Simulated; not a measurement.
# Al2InSb2As (zincblende [001] superlattice): a band-gap study from PBEsol to G0W0 at the band limit, part 2 of 2

Wanted: the gap of Al2InSb2As (zincblende [001] superlattice) by functionals, hybrids and G0W0, carried to the basis limit, with what remains uncertain.

Density functionals, hybrids, G0W0, plane waves, PAW. Known limits of the many-body steps: not at the basis limit; no spin-orbit coupling; coarse k mesh.

So far. Step 4 (HSE06): The gap stands +0.74 eV against PBEsol. Step 5 (G0W0, 4×4×2 mesh, 364 empty bands, screening to 60 eV …): The gap on the mesh goes from 0.56 eV to 1.17 eV, a correction of +0.61 eV. Between the two edge states, bare exchange in place of the xc potential would open the gap by 4.78 eV, and correlation takes back 4.17 eV.

## 6. G0W0, 4×4×2 mesh, 1439 empty bands, screening to 150 eV, PAW set soft_1 files

Level of this step: G0W0 on PBEsol, plane waves, PAW; PAW set soft_1.

Bands and screening cutoff are moved together, since each hides the error of the other.

Input file input.yaml:

```yaml
crystal:
  lattice:
    - [4.3461366241, 0.0, 0.0]
    - [0.0, 4.3295074233, 0.0]
    - [0.0, 0.0, 18.3449029213]
  atoms:
    - { symbol: In, position: [0.0, 0.0, 0.0484018923] }
    - { symbol: As, position: [0.5, 0.0, 0.1303453711] }
    - { symbol: In, position: [0.5, 0.5, 0.2128418106] }
    - { symbol: As, position: [0.0, 0.5, 0.2957213601] }
    - { symbol: Al, position: [0.0, 0.0, 0.3660373664] }
    - { symbol: Sb, position: [0.5, 0.0, 0.4495942021] }
    - { symbol: Al, position: [0.5, 0.5, 0.5336805127] }
    - { symbol: Sb, position: [0.0, 0.5, 0.6176473286] }
    - { symbol: Al, position: [0.0, 0.0, 0.7019290415] }
    - { symbol: Sb, position: [0.5, 0.0, 0.7858660113] }
    - { symbol: Al, position: [0.5, 0.5, 0.8703319099] }
    - { symbol: Sb, position: [0.0, 0.5, 0.9532408047] }
kpoints:
  mp_grid: { grid: [4, 4, 2] }
hamiltonian:
  xc: pbesol
  pseudopotentials: { kind: paw, paw: { folder: soft_1 }, xc_functional: pbe }
scf:
  occupations: { method: fixed }
gw:
  n_empty_bands: 1439
  ecut_chi: 150.0
  qp_bands: [v4, c4]
  qp_kpoints: band_edges
  screening: { model: contour_deformation }
```

On the command line:

```console
$ dft run input.yaml --threads 3 --pin off --max-ram 92160MiB --backend cuda --events-out ev --progress --plain --runs-dir out --devices 1 --max-vram 13GiB
```

Numbers of over 12 decimals in the logs are rounded to 6 here.

Output:

```text
GPUs: using 1 of 1 available (devices: 1).
[...]
GPU FFT provider: cuFFT
GPU libraries: cuBLAS 13.8.2, cuFFT 12.4.0, cuSOLVER 12.3.4
Crystal: 12 atoms, lattice volume = 345.189 Å³
Basis set: ecut = 420 eV, 6761 PW (Γ)
Bands: 77, of which v1, the nominal top of the filled ones, is band 64 counted from 1 (63 counted from 0)
Symmetry: 4 space group operations
[...]
k-points: 18 of 32
[...]
GPU buffer pool allocated for 112500 grid points (all kernels)
[...]
SCF iter   1: F=—  HF=-48410.206325 eV  |F-HF|=—  |Δ(HF+E_count)|=         —  Δρ=2.82e-2  dr2=4.84e0  ethr=3.10e-3  ⟨swp⟩=5.0  Hψ=4702  notcnv=0  defer=172
[...]
SCF iter  10: F=-48409.382961 eV  HF=-48409.382961 eV  |F-HF|=4.30e-8  |Δ(HF+E_count)|=   5.01e-7  Δρ=3.09e-6  dr2=4.74e-8  ethr=7.81e-11  ⟨swp⟩=12.6  Hψ=6041  notcnv=0
SCF 1 converged in 10 iterations: F = -48409.382961 eV  dr2 = 4.74e-8
[...]
G₀W₀ screening: q 1/18
[... further progress lines ...]
SCF converged after 10 iterations
Free energy (F): -48409.382961 eV
[...]
Internal energy: -48409.382961 eV  (E = F + TS)
E sigma→0 (E₀):  -48409.382961 eV
Fermi energy:    6.697307 eV
[...]
--- Band table (eV; the first three rows and the last of 18) ---
  k-point 0: bands = [... 60 lower, 5.9182, 6.5063, 6.5498, 6.6973, 7.2618, 7.6400, 7.9249, 8.0181, ... 9 higher]
  k-point 1: bands = [... 60 lower, 6.1451, 6.2093, 6.3385, 6.5906, 7.6137, 7.7507, 7.9638, 8.1152, ... 9 higher]
  k-point 2: bands = [... 60 lower, 5.8171, 5.8476, 5.9728, 6.3353, 7.8003, 8.1591, 8.3276, 8.6189, ... 9 higher]
  k-point 17: bands = [... 60 lower, 4.1763, 4.1984, 4.2149, 4.2435, 8.1367, 8.1582, 8.3116, 8.3187, ... 9 higher]
[...]
`?` marks the rows in doubt; gw_qp.tsv's column doubts and the gw_qp event give each row's grounds
[...]
0    61      5.9182   -14.3293     1.0718   -12.7687  0.7422     5.4065     5.4294  root
     0    62      6.5063   -14.6184     0.4580   -13.7176  0.7536     6.0497     6.0635  root
     0    63      6.5498   -15.0206     0.8263   -13.7126  0.7507     6.0476     6.0681  root
     0    64      6.6973   -14.8858     0.7471   -13.6746  0.7526     6.2160     6.2333  root
     0    65      7.2618   -10.4778    -3.4225   -14.0455  0.7633     7.4077     7.4070  root
     0    66      7.6400    -5.9025    -3.7261    -9.6452  0.7615     7.6566     7.6566  root
     0    67      7.9249    -6.1536    -3.7089    -9.8905  0.7600     7.9529     7.9529  root
     0    68      8.0181    -6.7471    -3.7932   -10.5792  0.7598     8.0571     8.0570  root
     1    61      6.1451   -14.7166     0.9960   -13.2296  0.7449     5.6311     5.6541  root
     1    62      6.2093   -15.1189     0.9730   -13.6703  0.7453     5.7139     5.7337  root
     1    63      6.3385   -14.5263     0.8707   -13.1682  0.7492     5.8290     5.8512  root
     1    64      6.5906   -14.6543     0.7595   -13.4376  0.7516     6.1169     6.1334  root
     1    65      7.6137    -6.0942    -3.7163    -9.8402  0.7607     7.6435     7.6435  root
     1    66      7.7507    -7.4232    -3.5221   -10.9514  0.7628     7.7568     7.7568  root
     1    67      7.9638    -8.8089    -3.4453   -12.2781  0.7576     7.9877     7.9877  root
     1    68      8.1152    -6.4429    -3.7797   -10.2701  0.7558     8.1628     8.1627  root
     2    61      5.8171   -14.5374     0.8355   -13.2335  0.7462     5.3305     5.3488  root
     2    62      5.8476   -14.6013     1.1410   -12.9606  0.7413     5.3223     5.3481  root
     2    63      5.9728   -14.4289     0.7719   -13.1949  0.7478     5.4936     5.5107  root
     2    64      6.3353   -14.9545     0.9407   -13.5231  0.7477     5.8218     5.8447  root
     2    65      7.8003    -9.3724    -3.5420   -12.9895  0.7604     7.8755     7.8753  root
     2    66      8.1591    -7.6192    -3.7843   -11.4723  0.7599     8.2281     8.2279  root
     2    67      8.3276    -7.0441    -3.8365   -10.9587  0.7568     8.4060     8.4058  root
     2    68      8.6189    -6.5966    -3.9286   -10.5851  0.7531     8.6789     8.6787  root
[...]
4    61      5.6102   -14.4513     1.2542   -12.6816  0.7391     5.0634     5.0946  root ?
[...]
12    62      5.6628   -14.4333     1.2310   -12.6883  0.7400     5.1179     5.1488  root ?
[...]
13    62      5.6628   -14.4332     1.2309   -12.6882  0.7399     5.1179     5.1487  root ?
[...]
17    61      4.1763   -14.1935     1.7161   -11.9710  0.7184     3.6409     3.6699  root
    17    62      4.1984   -14.1265     1.7215   -11.8898  0.7177     3.6509     3.6832  root
    17    63      4.2149   -13.9628     1.6903   -11.7645  0.7180     3.6770     3.7070  root
    17    64      4.2435   -13.8831     1.6145   -11.7709  0.7206     3.7190     3.7458  root
    17    65      8.1367    -5.7868    -3.7276    -9.5157  0.7613     8.1381     8.1381  root
    17    66      8.1582    -5.7921    -3.7211    -9.5104  0.7621     8.1554     8.1554  root
    17    67      8.3116    -7.2533    -3.6792   -10.9625  0.7592     8.3416     8.3415  root
    17    68      8.3187    -6.1789    -3.7258    -9.8965  0.7655     8.3104     8.3104  root
```

Elapsed: 4.7 min, on 1 × NVIDIA H100 80GB HBM3 (shared by 6 runs) with 3 threads of AMD EPYC 7R13 (Zen 3), shared host; peak memory 10 GiB.

Numbers from this step:

```
bands summed                                 : 1503
RPA ε∞ on this mesh (eigenvalues)            : 18.37, 23.86, 28.92
plane waves in the screening matrix          : 1453
q-points in the mesh                         : 32
G0W0 gap on the mesh                         : 1.174 eV
k of the valence top                         : 0, 0, 0
k of the conduction bottom                   : 0, 0, 0
starting gap on the mesh                     : 0.5645 eV
Z at the valence top                         : 0.7526
Z at the conduction bottom                   : 0.7633
least direct G0W0 gap on the computed points : 1.174 eV
```

Against the run with 4×4×2 mesh, 364 empty bands, screening to 60 eV, PAW set soft_1 files, the gap moves by +0.001 eV.

Limits: finite bands, cutoff and mesh; no spin-orbit coupling; coarse k mesh. v1 is the top filled band, c1 the lowest empty one. Levels before and after the correction, in eV, zero at the valence-band top of each column:

|  | conduction bottom | valence top |
| --- | --- | --- |
| Kohn-Sham | 0.56 | 0.00 |
| G0W0 | 1.17 | 0.00 |

|  | level | occupation | energy (eV) |
| --- | --- | --- | --- |
| Kohn-Sham | Γ v4 | 2 | -0.779 |
| Kohn-Sham | Γ v3 | 2 | -0.191 |
| Kohn-Sham | Γ v2 | 2 | -0.147 |
| Kohn-Sham | Γ v1 | 2 | 0.000 |
| Kohn-Sham | Γ c1 | 0 | 0.565 |
| Kohn-Sham | Γ c2 | 0 | 0.943 |
| Kohn-Sham | Γ c3 | 0 | 1.228 |
| Kohn-Sham | Γ c4 | 0 | 1.321 |
| G0W0 | Γ v4 | 2 | -0.804 |
| G0W0 | Γ v3 | 2 | -0.170 |
| G0W0 | Γ v2 | 2 | -0.165 |
| G0W0 | Γ v1 | 2 | 0.000 |
| G0W0 | Γ c1 | 0 | 1.174 |
| G0W0 | Γ c2 | 0 | 1.423 |
| G0W0 | Γ c3 | 0 | 1.720 |
| G0W0 | Γ c4 | 0 | 1.824 |

How the two edges are built up, in eV (the quasiparticle level is the starting level plus Σx plus Σc less Vxc):

| run | edge | start | Σx | Σc | Vxc | Z | QP |
| --- | --- | --- | --- | --- | --- | --- | --- |
| 428 bands | valence top | 6.70 | -14.89 | 1.12 | -13.67 | 0.76 | 6.61 |
| 428 bands | conduction bottom | 7.26 | -10.48 | -3.05 | -14.05 | 0.77 | 7.78 |
| 1503 bands | valence top | 6.70 | -14.89 | 0.75 | -13.67 | 0.75 | 6.23 |
| 1503 bands | conduction bottom | 7.26 | -10.48 | -3.42 | -14.05 | 0.76 | 7.41 |

## 7. The ladder

Times are wall times on 1 × NVIDIA H100 80GB HBM3 (shared by 6 runs) with 3 threads of AMD EPYC 7R13 (Zen 3), shared host, good to a factor of about two. G0W0 rows are gaps on the mesh, lowered by the amount that the mesh misses the start's edges, a rough step that assumes the same correction there.

| level | gap (eV) | least direct gap (eV) | time |
| --- | --- | --- | --- |
| PBEsol | 0.57 | 0.57 | 16 s |
| PBEsol+SOC | 0.43 | 0.43 | 20 s |
| HSE06 | 1.31 | 1.31 | 92 s |
| G0W0@PBEsol (364 empty bands) | 1.17 | - | 83 s |
| G0W0@PBEsol (1439 empty bands) | 1.17 | - | 4.7 min |

## 8. Adding up the best estimate

| term | eV | running total (eV) |
| --- | --- | --- |
| G0W0 on the mesh, top rung | 1.174 | 1.174 |
| to the limit, by a line in one over the bands through the two top rungs | +0.0004 | 1.174 |
| spin-orbit change, from PBEsol | −0.136 | 1.038 |

## 9. Outcome

```
PBEsol gap                                        : 0.57 eV, direct
HSE06                                             : 1.31 eV
G0W0, top rung on the mesh                        : 1.17 eV
best estimate, G0W0@PBEsol with spin-orbit change : 1.04 eV
GW settings of the top rung                       : 4×4×2 mesh, 1439 empty bands, screening to 150 eV, PAW set soft_1 files
known limits                                      : one-shot GW, static lattice; one k mesh, untested; coarse k mesh
```

The best estimate for G0W0@PBEsol is 1.04 eV, direct on the mesh, against 0.43 eV at the start (both with spin-orbit coupling). The limit rests on the two highest rungs, unchecked by another pair. Among the functionals HSE06 comes nearest: +0.14 eV from the estimate without its spin-orbit term (1.17 eV). All runs took 8.2 min, 74 % of it in G0W0. The 4×4×2 mesh is coarse for this cell (its supercell is 17 Å along the shortest edge). The RPA ε∞ on it, from the PBEsol start, is 18.37, 23.86 and 28.92; such meshes misread the long-range screening, most where the gap is narrow.

[Paths, hosts, dates, memory and timing lines, banners, echoed tables and standing remarks are left out of the program output.]

[Logs are printed without paths, hosts, clocks, repeated set-up lines and the standing remarks that a program may print on its own settings, such as how far it seeks lower states.]

[Runs of the session that timed out or met a known fault of the program may be left out.]

[Cells called generated may have been cut or substituted from an entry of the Crystallography Open Database or the Materials Project.]

[Hosts, paths, dates, database ids (printed as entryN), source tags and the programs' standing remarks are cut or masked in the printed files.]
